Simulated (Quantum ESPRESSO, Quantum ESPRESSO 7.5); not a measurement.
# 2H-WSeTe, 1 layer: a series in biaxial strain

Aim: how the results for 2H-WSeTe, 1 layer change with biaxial strain.

Program: Quantum ESPRESSO 7.5. Level of theory: plane-wave DFT, PBE, GBRV ultrasoft pseudopotentials. Results are calculated unless marked as measured.

**1. The starting structure**

The cell holds 3 atoms: 1 Te, 1 W and 1 Se. Cell: a = 3.435 Å, b = 3.435 Å, c = 18.858 Å, α = 90.0°, β = 90.0°, γ = 120.0°. It derives from WSeTe. Vacuum lies along c.

Set-up: Cell and atoms are first relaxed; each strained cell is then held and the atoms relax in it. A periodic run with 15 Å of vacuum in the starting cell and a dipole correction gives the vacuum levels, and bands follow along a path.

Members -2, -1, 0, 1 and 2 took the same steps and show in the table alone.

This sheet is a model structure: its symmetry is held, and its stability is not tested here.

**2. Variable-cell relaxation of the reference**

What the set-up leaves free in this member is relaxed.

File ref.relax.in:

```
&control
  prefix = 'ref.relax'
  outdir = './out'
  pseudo_dir = './pseudo'
  nstep = 80
  forc_conv_thr = 0.0004
  calculation = 'vc-relax'
  etot_conv_thr = 1e-06
/
&system
  ibrav = 0
  nat = 3
  ntyp = 3
  ecutwfc = 50
  ecutrho = 250
  occupations = 'smearing'
  smearing = 'fd'
  degauss = 0.004
/
&electrons
  conv_thr = 1e-09
  mixing_beta = 0.4
  electron_maxstep = 120
  mixing_mode = 'plain'
/
&ions
/
&cell
  cell_dofree = '2Dxy'
  press_conv_thr = 0.3
/
ATOMIC_SPECIES
  Te  127.6000  te_pbe_v1.uspp.F.UPF
  W   183.8400  w_pbe_v1.2.uspp.F.UPF
  Se  78.9710  se_pbe_v1.uspp.F.UPF
CELL_PARAMETERS angstrom
  3.43500000000000 0.00000000000000 0.00000000000000
  -1.71750000000000 2.97479726199955 0.00000000000000
  0.00000000000000 0.00000000000000 18.85754675610717
ATOMIC_POSITIONS crystal
  Te  0.333333333300 0.666666666700 0.397718754035
  W   0.000000000000 0.000000000000 0.506849237077
  Se  0.333333333300 0.666666666700 0.602281245965
K_POINTS automatic
  12 12 1 0 0 0
```

On the command line:

```
$ OMP_NUM_THREADS=1 mpirun -n 8 pw.x -nk 8 -in ref.relax.in > ref.relax.out
```

The program printed:

```text
Program PWSCF v.7.5 starts
[citation notice left out]

     Parallel version (MPI & OpenMP), running on       8 processor cores
     Number of MPI processes:                 8
     Threads/MPI process:                     1

     MPI processes distributed on     1 nodes
[...]
Current dimensions of program PWSCF are:
     Max number of different atomic species (ntypx) = 10
     Max number of k-points (npk) =  40000
     Max angular momentum in pseudopotentials (lmaxx) =  4
     Message from routine setup:
     using ibrav=0 with symmetry is DISCOURAGED, use correct ibrav instead

     K-points division:     npool     =       8
     Subspace diagonalization in iterative solution of the eigenvalue problem:
     a serial algorithm will be used

     G-vector sticks info
     --------------------
     sticks:   dense  smooth     PW     G-vecs:    dense   smooth      PW
     Sum         733     583    163                86855    62255    9945

     Using Slab Decomposition

     bravais-lattice index     =            0
     lattice parameter (alat)  =       6.4912  a.u.
     unit-cell volume          =    1300.3669 (a.u.)^3
     number of atoms/cell      =            3
     number of atomic types    =            3
     number of electrons       =        26.00
     number of Kohn-Sham states=           17
     kinetic-energy cutoff     =      50.0000  Ry
     charge density cutoff     =     250.0000  Ry
     scf convergence threshold =      1.0E-09
     mixing beta               =       0.4000
     number of iterations used =            8  plain     mixing
     energy convergence thresh.=      1.0E-06
     force convergence thresh. =      4.0E-04
     press convergence thresh. =      3.0E-01
     Exchange-correlation= SLA  PW   PBE  PBE
                           (   1   4   3   4   0   0   0)
     nstep                     =           80

     celldm(1)=   6.491209  celldm(2)=   0.000000  celldm(3)=   0.000000
     celldm(4)=   0.000000  celldm(5)=   0.000000  celldm(6)=   0.000000

     crystal axes: (cart. coord. in units of alat)
               a(1) = (   1.000000   0.000000   0.000000 )
               a(2) = (  -0.500000   0.866025   0.000000 )
               a(3) = (   0.000000   0.000000   5.489824 )

     reciprocal axes: (cart. coord. in units 2 pi/alat)
               b(1) = (  1.000000  0.577350 -0.000000 )
               b(2) = (  0.000000  1.154701  0.000000 )
               b(3) = (  0.000000 -0.000000  0.182155 )

     PseudoPot. # 1 for Te read from file:
     ./pseudo/te_pbe_v1.uspp.F.UPF
     Pseudo is Ultrasoft + core correction, Zval =  6.0
     Generated by new atomic code, or converted to UPF format
     Using radial grid of  891 points,  5 beta functions with:
                l(1) =   0
                l(2) =   0
                l(3) =   1
                l(4) =   1
                l(5) =   2
     Q(r) pseudized with  6 coefficients,  rinner =    1.800   1.800   1.800
                                                       1.800   1.800

     PseudoPot. # 2 for W  read from file:
     ./pseudo/w_pbe_v1.2.uspp.F.UPF
     Pseudo is Ultrasoft + core correction, Zval = 14.0
     Generated by new atomic code, or converted to UPF format
     Using radial grid of  923 points,  8 beta functions with:
                l(1) =   0
                l(2) =   0
                l(3) =   0
                l(4) =   1
                l(5) =   1
                l(6) =   2
                l(7) =   2
                l(8) =   3
     Q(r) pseudized with  6 coefficients,  rinner =    1.350   1.350   1.350
                                                       1.350   1.350   1.350
                                                       1.350

     PseudoPot. # 3 for Se read from file:
     ./pseudo/se_pbe_v1.uspp.F.UPF
     Pseudo is Ultrasoft + core correction, Zval =  6.0
     Generated by new atomic code, or converted to UPF format
     Using radial grid of  877 points,  6 beta functions with:
                l(1) =   0
                l(2) =   0
                l(3) =   1
                l(4) =   1
                l(5) =   2
                l(6) =   2
     Q(r) pseudized with  8 coefficients,  rinner =    1.300   1.300   1.300
                                                       1.300   1.300

     atomic species   valence    mass     pseudopotential
     Te                6.00   127.60000     Te( 1.00)
     W                14.00   183.84000     W ( 1.00)
     Se                6.00    78.97100     Se( 1.00)

      6 Sym. Ops. (no inversion) found

   Cartesian axes

     site n.     atom                  positions (alat units)
         1        Te     tau(   1) = (  -0.0000000   0.5773503   2.1834061  )
         2        W      tau(   2) = (   0.0000000   0.0000000   2.7825133  )
         3        Se     tau(   3) = (  -0.0000000   0.5773503   3.3064183  )

     number of k points=    19  Fermi-Dirac smearing, width (Ry)=  0.0040
                       cart. coord. in units 2pi/alat
        k(    1) = (   0.0000000   0.0000000   0.0000000), wk =   0.0138889
        k(    2) = (   0.0000000   0.0962250   0.0000000), wk =   0.0833333
        k(    3) = (   0.0000000   0.1924501   0.0000000), wk =   0.0833333
        k(    4) = (   0.0000000   0.2886751   0.0000000), wk =   0.0833333
        k(    5) = (   0.0000000   0.3849002   0.0000000), wk =   0.0833333
        k(    6) = (   0.0000000   0.4811252   0.0000000), wk =   0.0833333
        k(    7) = (   0.0000000  -0.5773503   0.0000000), wk =   0.0416667
        k(    8) = (   0.0833333   0.1443376   0.0000000), wk =   0.0833333
        k(    9) = (   0.0833333   0.2405626   0.0000000), wk =   0.1666667
        k(   10) = (   0.0833333   0.3367877   0.0000000), wk =   0.1666667
[...]
k(   19) = (   0.3333333   0.5773503   0.0000000), wk =   0.0277778

     Dense  grid:    86855 G-vectors     FFT dimensions: (  36,  36, 180)

     Smooth grid:    62255 G-vectors     FFT dimensions: (  30,  30, 162)

     Estimated max dynamical RAM per process >     158.01 MB

     Estimated total dynamical RAM >       1.09 GB

     Initial potential from superposition of free atoms

     starting charge      25.8994, renormalised to      26.0000

     negative rho (up, down):  6.325E-02 0.000E+00
     Starting wfcs are   21 randomized atomic wfcs

     total cpu time spent up to now is        1.9 secs

     per-process dynamical memory:    85.8 Mb

     Self-consistent Calculation

     iteration #  1     ecut=    50.00 Ry     beta= 0.40
     Davidson diagonalization with overlap
[...]
ewald contribution        =     269.33901669 Ry

     convergence has been achieved in   9 iterations

     negative rho (up, down):  6.841E-02 0.000E+00

     Forces acting on atoms (cartesian axes, Ry/au):

     atom    1 type  1   force =    -0.00000000    0.00000000    0.03969622
     atom    2 type  2   force =     0.00000000   -0.00000000   -0.00354924
     atom    3 type  3   force =     0.00000000    0.00000000   -0.03614698

     Total force =     0.053805     Total SCF correction =     0.000054

     Computing stress (Cartesian axis) and pressure

     negative rho (up, down):  6.841E-02 0.000E+00
          total   stress  (Ry/bohr**3)                   (kbar)     P=      -13.80
  -0.00003580   0.00000000   0.00000000           -5.27        0.00        0.00
  -0.00000000  -0.00003580   0.00000000           -0.00       -5.27        0.00
   0.00000000   0.00000000  -0.00020981            0.00        0.00      -30.86

     Energy error            =      1.0E-02 Ry
     Gradient error          =      4.0E-02 Ry/Bohr
     Cell gradient error     =      5.3E+00 kbar

     number of scf cycles    =   3
     number of bfgs steps    =   2

     enthalpy           old  =    -229.2853564741 Ry
     enthalpy           new  =    -229.2955135833 Ry

     CASE: enthalpy          _new < enthalpy          _old

     new trust radius        =       0.1401673362 bohr
     new conv_thr            =       0.0000000010 Ry

     new unit-cell volume =   1270.54649 a.u.^3 (   188.27556 Ang^3 )
     density =      3.44332 g/cm^3

CELL_PARAMETERS (angstrom)
   3.395385320   0.000000000   0.000000000
  -1.697692660   2.940489943   0.000000000
   0.000000000   0.000000000  18.857546756

ATOMIC_POSITIONS (crystal)
Te               0.3333333333        0.6666666667        0.4063662103
W               -0.0000000000       -0.0000000000        0.5070889410
Se               0.3333333333        0.6666666667        0.5933940858

[...]
NEW-OLD atomic charge density approx. for the potential
     New effective cutoffs (rho, wfc):  255.56   51.17

     negative rho (up, down):  6.801E-02 0.000E+00

     total cpu time spent up to now is       41.5 secs

     per-process dynamical memory:   119.9 Mb

[...]
!    total energy              =    -229.30017337 Ry
[...]
Total force =     0.008560     Total SCF correction =     0.000006
[...]
number of bfgs steps    =   3
[...]
new trust radius        =       0.0186053534 bohr
[...]
!    total energy              =    -229.30050466 Ry
[...]
Total force =     0.003833     Total SCF correction =     0.000027
[...]
number of bfgs steps    =   4
[...]
new trust radius        =       0.0167775726 bohr
[...]
!    total energy              =    -229.30074439 Ry
[...]
Total force =     0.006130     Total SCF correction =     0.000016
[...]
number of bfgs steps    =   5
[...]
new trust radius        =       0.0184553299 bohr
[...]
!    total energy              =    -229.30097004 Ry
[...]
Total force =     0.006584     Total SCF correction =     0.000009
[...]
number of bfgs steps    =   6
[...]
new trust radius        =       0.0276829948 bohr
[...]
!    total energy              =    -229.30119993 Ry
[...]
Total force =     0.004697     Total SCF correction =     0.000010
[...]
number of bfgs steps    =   7
[...]
new trust radius        =       0.0180944077 bohr
[...]
!    total energy              =    -229.30125852 Ry
[...]
Total force =     0.001469     Total SCF correction =     0.000013
[...]
number of bfgs steps    =   8
[...]
new trust radius        =       0.0016822845 bohr
[...]
!    total energy              =    -229.30126027 Ry
[...]
Total force =     0.000459     Total SCF correction =     0.000008
[...]
number of bfgs steps    =   9
[...]
new trust radius        =       0.0006328581 bohr
[...]
Self-consistent Calculation

     iteration #  1     ecut=    50.00 Ry     beta= 0.40
     Davidson diagonalization with overlap
     ethr =  1.00E-06,  avg # of iterations =  2.0

     Threshold (ethr) on eigenvalues was too large:
     Diagonalizing with lowered threshold

     Davidson diagonalization with overlap
     ethr =  1.95E-10,  avg # of iterations =  5.4

     negative rho (up, down):  6.750E-02 0.000E+00

     total cpu time spent up to now is      126.5 secs

     total energy              =    -229.30126045 Ry
     estimated scf accuracy    <       0.00000010 Ry

[...]
iteration #  7     ecut=    50.00 Ry     beta= 0.40
[...]
negative rho (up, down):  6.750E-02 0.000E+00

[...]
End of self-consistent calculation

          k = 0.0000 0.0000 0.0000 (  7839 PWs)   bands (ev):

   -73.4924 -37.7035 -37.6254 -37.6254 -13.4611 -11.9908  -5.2793  -1.7071
    -1.6733  -1.6733  -0.3151  -0.3151   0.3453   3.3522   3.3522   4.0399
     4.0399

          k = 0.0000 0.0961 0.0000 (  7817 PWs)   bands (ev):

   -73.4921 -37.7017 -37.6348 -37.6276 -13.3759 -11.9179  -5.1588  -2.0763
    -1.6325  -1.6190  -0.4548  -0.4370   0.3356   3.0852   3.3957   3.4814
     3.9638

          k = 0.0000 0.1922 0.0000 (  7771 PWs)   bands (ev):

   -73.4911 -37.6969 -37.6605 -37.6338 -13.1365 -11.7006  -4.8198  -2.7060
    -1.9666  -1.5401  -0.7697  -0.6385   0.1642   2.5773   2.9979   3.2078
     4.0746

          k = 0.0000 0.2883 0.0000 (  7761 PWs)   bands (ev):

   -73.4898 -37.6957 -37.6900 -37.6421 -12.7934 -11.3462  -4.3719  -3.4454
    -2.6711  -1.6631  -1.1014  -0.5872  -0.2108   2.2152   2.8623   3.1936
     4.3372

          k = 0.0000 0.3843 0.0000 (  7748 PWs)   bands (ev):

   -73.4885 -37.7304 -37.6835 -37.6505 -12.4310 -10.8865  -4.5284  -3.6915
    -3.4401  -1.9198  -1.3223  -0.4965  -0.3433   2.2760   2.6387   3.5936
     4.5238

          k = 0.0000 0.4804 0.0000 (  7760 PWs)   bands (ev):

   -73.4876 -37.7557 -37.6787 -37.6566 -12.1524 -10.4319  -5.2374  -4.1224
    -3.3480  -2.1183  -1.4119  -0.4665  -0.1479   2.5386   2.5886   3.8234
     4.6101

[...]
the Fermi energy is     1.1954 ev

!    total energy              =    -229.30126050 Ry
     estimated scf accuracy    <          3.3E-12 Ry
     smearing contrib. (-TS)   =      -0.00000002 Ry
     internal energy E=F+TS    =    -229.30126048 Ry

     The total energy is F=E-TS. E is the sum of the following terms:
     one-electron contribution =    -833.26771417 Ry
     hartree contribution      =     417.36212438 Ry
     xc contribution           =     -85.40696276 Ry
     ewald contribution        =     272.01129208 Ry

     convergence has been achieved in   7 iterations

     negative rho (up, down):  6.750E-02 0.000E+00

     Forces acting on atoms (cartesian axes, Ry/au):

     atom    1 type  1   force =    -0.00000000   -0.00000000   -0.00000204
     atom    2 type  2   force =    -0.00000000   -0.00000000    0.00000144
     atom    3 type  3   force =     0.00000000    0.00000000    0.00000060

     Total force =     0.000003     Total SCF correction =     0.000008
     SCF correction compared to forces is large: reduce conv_thr to get better values

     Computing stress (Cartesian axis) and pressure

     negative rho (up, down):  6.750E-02 0.000E+00
          total   stress  (Ry/bohr**3)                   (kbar)     P=       -0.19
  -0.00000004   0.00000000  -0.00000000
```

Run time: 2.6 min. Hardware: 8 MPI ranks of Arm Neoverse V1, shared host; peak memory 1.7 GiB.

Relaxation path:

```csv
step,energy less that of the first step (eV),largest force (eV/Å),volume (Å³)
1,0.0000,2.2357,192.69
2,-0.1793,1.6465,191.24
3,-0.3175,1.0206,189.81
4,-0.3809,0.1771,188.28
5,-0.3854,0.0805,188.98
6,-0.3886,0.1222,189.87
7,-0.3917,0.1377,190.85
8,-0.3948,0.0976,192.33
9,-0.3956,0.0274,193.29
10,-0.3957,0.0085,193.30
11,-0.3957,0.0001,193.26
12,-0.3958,0.0001,193.26
```

```
cell as run  before  after  change
      a (Å)   3.435  3.440  +0.1 %
      b (Å)   3.435  3.440  +0.1 %
```

The atoms that moved most (Å, along periodic axes as changes of fractional coordinates times the final cell, across vacuum about the mean position):

```
atom     dx     dy      dz  length
 Se3  0.000  0.000  -0.176   0.176
 Te1  0.000  0.000   0.175   0.175
```

Final coordinates:

```cif
data_structure
_symmetry_space_group_name_H-M 'P 1'
_symmetry_Int_Tables_number 1
_cell_length_a 3.4401
_cell_length_b 3.4401
_cell_length_c 18.8575
_cell_angle_alpha 90.000
_cell_angle_beta 90.000
_cell_angle_gamma 120.000
_cell_volume 193.26
loop_
_atom_site_label
_atom_site_type_symbol
_atom_site_fract_x
_atom_site_fract_y
_atom_site_fract_z
_atom_site_occupancy
Te1 Te 0.33333 0.66667 0.40702 1
W2 W 0.00000 0.00000 0.50688 1
Se3 Se 0.33333 0.66667 0.59294 1
```

 The last row is no step: it is a fresh SCF in the final cell with a new plane-wave basis, -0 meV from the row before.

Numbers from this step:

| Item | Value |
| --- | --- |
| free energy | -3119.8028 eV |
| Fermi energy | 1.195 eV |

(Continued in part 2 of 7.)

[Logs are printed without paths, hosts, clocks, repeated set-up lines and the standing remarks that a program may print on its own settings, such as how far it seeks lower states.]

[Hosts, paths, dates, database ids (printed as entryN), source tags and the programs' standing remarks are cut or masked in the printed files.]

[Maps of the electrostatic potential energy from the unnamed code leave out the sawtooth potential of an applied field or a dipole correction, so their vacuum need not be flat; planar profiles and work functions include it.]
